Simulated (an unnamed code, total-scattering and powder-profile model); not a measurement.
## Cell from a noisy scan: Mg4Cu3Pb

Simulated profile: kinematic lines, pseudo-Voigt shape with a Gaussian part from the instrument and a Lorentzian part 0.9λ/(D cos θ) + 4ε tan θ from the sample; no absorption or asymmetry.

Set-up: X-rays of λ = 0.4592 Å; 2° to 20° in steps of 0.003°; instrument width H² = U tan²θ + V tan θ + W with U = 0.00127, V = -0.000126, W = 0.000292 deg²; strongest peak 3000 counts, Poisson noise, background 1 % of it at low angle. The phase is pure Mg4Cu3Pb. The structure is made up (other elements in a known structure type) and was relaxed with DFT (PBE) in that symmetry; it need not be stable. Peaks picked from the smoothed scan:

| 2θ (°) | height | FWHM (°) |
| --- | --- | --- |
| 5.554 | 39.7 | 0.027 |
| 5.729 | 19.5 | 0.024 |
| 7.609 | 26.4 | 0.026 |
| 8.103 | 43.2 | 0.027 |
| 9.529 | 10.2 | 0.029 |
| 9.830 | 20.9 | 0.026 |
| 11.123 | 100.0 | 0.028 |
| 11.467 | 46.1 | 0.028 |
| 12.126 | 5.6 | 0.026 |
| 12.752 | 5.5 | 0.025 |
| 12.826 | 5.1 | 0.023 |
| 13.777 | 19.1 | 0.028 |
| 14.600 | 6.6 | 0.029 |
| 14.931 | 6.2 | 0.027 |
| 15.124 | 6.3 | 0.025 |
| 15.251 | 9.7 | 0.029 |
| 16.245 | 15.1 | 0.029 |
| 16.722 | 2.1 | 0.033 |
| 17.185 | 3.9 | 0.027 |
| 17.289 | 9.2 | 0.030 |
| 17.960 | 7.5 | 0.031 |
| 18.182 | 7.4 | 0.032 |
| 18.605 | 3.1 | 0.029 |
| 18.865 | 1.5 | 0.032 |
| 19.123 | 16.2 | 0.031 |
| 19.532 | 1.3 | 0.038 |
| 19.732 | 28.6 | 0.030 |
| 19.978 | 2.4 | 0.020 |

Picked widths are read at half the prominence, so those of peaks with close neighbours or at the end of the range are artefacts.

Q: What cell do the peaks give, and how far can it be trusted?

On tetragonal axes (1/d² = (h² + k²)/a² + l²/c²) the peaks free of neighbours at other d are 5.554° = 101, 5.729° = 110, 7.609° = 002, 8.103° = 200, 9.529° = 112, 9.830° = 211, 11.123° = 202, 11.467° = 220, 12.126° = 103, 12.752° = 301, 12.826° = 310, 13.777° = 222, 14.600° = 213, 14.931° = 312, 15.124° = 321, 15.251° = 004, 16.722° = 303, 17.960° = 402. Least squares on the picked positions gives a = 6.4996 Å, c = 6.9206 Å, r.m.s. 0.0012° in 2θ. The other picked peaks are weak, overlap or lie at the end of the range, and are left out of the fit.

The simulation used a = 6.5000 Å, c = 6.9208 Å in I4/mmm, with crystallites of 200 nm and microstrain 0.0002; 30 lines above 0.2 % of the strongest lie in the range and 28 maxima were picked. The fitted edges miss the true ones by up to 0.0003 Å.

All indices obey h+k+l=2n, so the lattice is body-centred (I). The space group sets no further condition on zones or rows. Absences alone leave I4, I-4, I4/m, I422, I4mm, I-4m2, I-42m and I4/mmm; intensities must choose among them.

The run (unnamed code, cell relaxation, PBE, spin-polarised, Mg4Cu3Pb, 8 atoms, k-mesh 6×6×6, cutoff 420 eV) took 72 s on 4 threads of Arm Neoverse V1, shared host.

[A formula made up here can match a known compound.]
